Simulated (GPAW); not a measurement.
# Collinear magnetic orders of 1 ML Fe on Ta(001), 3 substrate layers with GPAW, part 2 of 2

A self-consistent run ends on one state, which hangs on the start. Several orders of 1 ML Fe on Ta(001), 3 substrate layers are started in GPAW and their energies compared.

GPAW 26.7.0; PBE; plane waves with GPAW's PAW setups, scalar-relativistic.

So far, largest spin moment in the augmentation sphere (μB): step 2 (order 1, typed as ferro +) 2.47; step 3 (start 2: antiferro q=(0,1/2,0) +-) 2.36.

## Step 4: Start 3: antiferro q=(1/2,1/2,0) +-

Reversing part of the moments tests the sign of the couplings between them.

This order needs a doubled cell of 8 atoms. Its mesh is chosen so that both cells sample the same points.

order3.py reads:

```python
import json
import numpy as np
from ase import Atoms
from ase.parallel import paropen, parprint
from gpaw import GPAW

atoms = Atoms(['Ta', 'Ta', 'Ta', 'Ta', 'Ta', 'Ta', 'Fe', 'Fe'],
    cell=[[6.60512, 0.0, 0.0],
         [3.30256, 3.30256, 0.0],
         [0.0, 0.0, 18.63782]],
    scaled_positions=[[0.0, 0.0, 0.37558],
         [0.5, 0.0, 0.37558],
         [0.0, 0.5, 0.464179],
         [0.5, 0.5, 0.464179],
         [0.0, 0.0, 0.552777],
         [0.5, 0.0, 0.552777],
         [0.0, 0.5, 0.62442],
         [0.5, 0.5, 0.62442]],
    pbc=True,
    magmoms=[0.0, 0.0, 0.0, 0.0, 0.0, 0.0, 2.8, -2.8])
atoms.calc = GPAW(mode={'name': 'pw', 'ecut': 500},
    xc='PBE',
    kpts={'size': (5, 10, 1), 'gamma': True},
    occupations={'name': 'fermi-dirac', 'width': 0.05},
    convergence={'density': 1e-05, 'energy': 1e-05},
    maxiter=250,
    symmetry={'tolerance': 1e-4},
    txt='order3.txt')
e = atoms.get_potential_energy(force_consistent=True)
res = {'free_energy': e, 'energy_sigma0': atoms.get_potential_energy(), 'fermi_energy': atoms.calc.get_fermi_level()}
res['moments'] = atoms.get_magnetic_moments().tolist()
res['total'] = atoms.get_magnetic_moment()
parprint('site moments (muB):', np.round(res['moments'], 3))
parprint(f"total moment: {res['total']:.3f} muB")
parprint(f'free energy: {e:.6f} eV')
atoms.calc.write('order3.gpw')
with paropen('results.json', 'w') as f:
    json.dump(res, f)
```

On the command line:

```bash
$ OMP_NUM_THREADS=1 mpirun -n 4 gpaw python order3.py > order3.log
```

What it wrote:

```text
site moments (muB): [ 0.     0.     0.054 -0.054 -0.     0.     2.322 -2.322]
total moment: 0.000 muB
free energy: -69.977238 eV

--- order3.txt ---
Input parameters:
  mode=PW(ecut=500),
  convergence={'density': 1e-05, 'energy': 1e-05},
  kpts=MonkhorstPack(size=(5, 10, 1), gamma=True),
  maxiter=250,
  occupations=Occupations(name='fermi-dirac', width=0.05),
  symmetry=Symmetry(tolerance=0.0001),
  xc=XC(name='PBE')
[...]
|         41 |         0.428 |     1.000 |         0.428 |     1.000 |
[...]
|         51 |         2.331 |     0.000 |         2.331 |     0.000 |
|         52 |         2.434 |     0.000 |         2.434 |     0.000 |
|         53 |         2.596 |     0.000 |         2.596 |     0.000 |
|        ... |               |           |               |           |
|         60 |         4.527 |     0.000 |         4.527 |     0.000 |

No gap
No difference between direct/indirect transitions

[key lines of the parts left out:]
Free energy:     -69.977238
Converged in 29 steps
dipole moment: (-134.750661, -47.488336, -0.018239)  # |e|*Ang
Fermi level: 1.239
```

Run time: 6.9 min. Hardware: 4 MPI ranks of Arm Neoverse V2, shared host; peak memory 2.2 GiB.

Spin moment in the augmentation sphere by atom:

```tsv
atom	spin moment in the augmentation sphere (μB)
Ta1	0.00
Ta2	0.00
Ta3	0.05
Ta4	-0.05
Ta5	0.00
Ta6	0.00
Fe7	2.32
Fe8	-2.32
```

Numbers from this step:

```
magnetization : 0 μB
final state   : antiferromagnetic
```

It lies 66.7 meV a seeded atom over the first start, and its largest moment is 2.32 μB against 2.47 μB.

## Step 5: Run 4 (no spin polarisation)

A run without seeds gives the energy of the state without moments.

nospin.py reads:

```python
import json
import numpy as np
from ase import Atoms
from ase.parallel import paropen, parprint
from gpaw import GPAW

atoms = Atoms(['Ta', 'Ta', 'Ta', 'Fe'],
    cell=[[3.30256, 0.0, 0.0],
         [0.0, 3.30256, 0.0],
         [0.0, 0.0, 18.63782]],
    scaled_positions=[[0.0, 0.0, 0.37558],
         [0.5, 0.5, 0.464179],
         [0.0, 0.0, 0.552777],
         [0.5, 0.5, 0.62442]],
    pbc=True)
atoms.calc = GPAW(mode={'name': 'pw', 'ecut': 500},
    xc='PBE',
    kpts={'size': (10, 10, 1), 'gamma': True},
    occupations={'name': 'fermi-dirac', 'width': 0.05},
    convergence={'density': 1e-05, 'energy': 1e-05},
    maxiter=250,
    symmetry={'tolerance': 1e-4},
    txt='nospin.txt')
e = atoms.get_potential_energy(force_consistent=True)
res = {'free_energy': e, 'energy_sigma0': atoms.get_potential_energy(), 'fermi_energy': atoms.calc.get_fermi_level()}
parprint(f'free energy: {e:.6f} eV')
atoms.calc.write('nospin.gpw')
with paropen('results.json', 'w') as f:
    json.dump(res, f)
```

On the command line:

```bash
$ OMP_NUM_THREADS=1 mpirun -n 4 gpaw python nospin.py > nospin.log
```

What it wrote:

```text
free energy: -34.744945 eV

--- nospin.txt ---
Input parameters:
  mode=PW(ecut=500),
  convergence={'density': 1e-05, 'energy': 1e-05},
  kpts=MonkhorstPack(size=(10, 10, 1), gamma=True),
  maxiter=250,
  occupations=Occupations(name='fermi-dirac', width=0.05),
  symmetry=Symmetry(tolerance=0.0001),
  xc=XC(name='PBE')

Diagonalizing LCAO Hamiltonian
Converting LCAO to pw mode
   .-------.
  /|       |
 * |       |
[...]
|        ... |               |           |
|         15 |        -2.202 |     2.000 |
|         16 |        -1.125 |     2.000 |
|         17 |        -0.814 |     2.000 |
|         18 |         0.764 |     2.000 |
[...]
|         28 |         2.569 |     0.000 |
|         29 |         3.515 |     0.000 |
|         30 |         4.345 |     0.000 |
|        ... |               |           |
|         32 |         4.968 |     0.000 |

No gap
No difference between direct/indirect transitions

[key lines of the parts left out:]
Free energy:     -34.744945
Converged in 20 steps
dipole moment: (-23.753881, -23.753881, 0.009922)  # |e|*Ang
Fermi level: 1.266
```

Wall time 32 s (4 MPI ranks); peak memory 0.91 GiB.

This step gave:

| Property | Result |
| --- | --- |
| final state | non-magnetic (no spin polarisation) |

It lies 310 meV a seeded atom over the first start.

## Step 6: Ranking

These are free energies at a smearing of 0.05 eV, so its entropy term is in the differences. They are divided by the number of seeded atoms, so that cells of unlike size compare. Wavevectors q in the names are fractions of the reciprocal vectors of the first run's cell.

Orders:

```tsv
start	final state	typed order kept	energy over the lowest (meV a seeded atom)	largest site moment (μB)	net moment (μB a primitive cell)	mesh matched	CPU time (s)
ferro +	ferromagnetic	yes	0	2.467	2.248	yes	252.7
antiferro q=(0,1/2,0) +-	antiferromagnetic	yes	20.5	2.356	0	yes	1041
antiferro q=(1/2,1/2,0) +-	antiferromagnetic	yes	66.73	2.322	0	yes	1666
no spin polarisation	non-magnetic	-	310.4	0	0	yes	126.7
```

## Step 7: Summary of results

* lowest state found: ferromagnetic (typed ferro +)
* largest site moment: 2.47 μB
* next state: antiferromagnetic, 20.5 meV a seeded atom higher
* energy gained by spin polarisation: 310 meV a seeded atom

In words: The lowest state found is ferromagnetic, reached from the start ferro +, with moments up to 2.47 μB. The next state costs 21 meV a seeded atom. This is the lowest of 4 finished starts, no proof of the ground state.

[Logs and program files are shortened in this print: banners, set-up blocks, solver, clock and traceback lines can be left out without a mark of their own.]

[Logs are printed without paths, hosts, clocks, repeated set-up lines and the standing remarks that a program may print on its own settings, such as how far it seeks lower states.]

[Hosts, paths, dates, database ids (printed as entryN), source tags and the programs' standing remarks are cut or masked in the printed files.]

[Where a cell is said to come from a database of computed structures, the database is the Materials Project.]
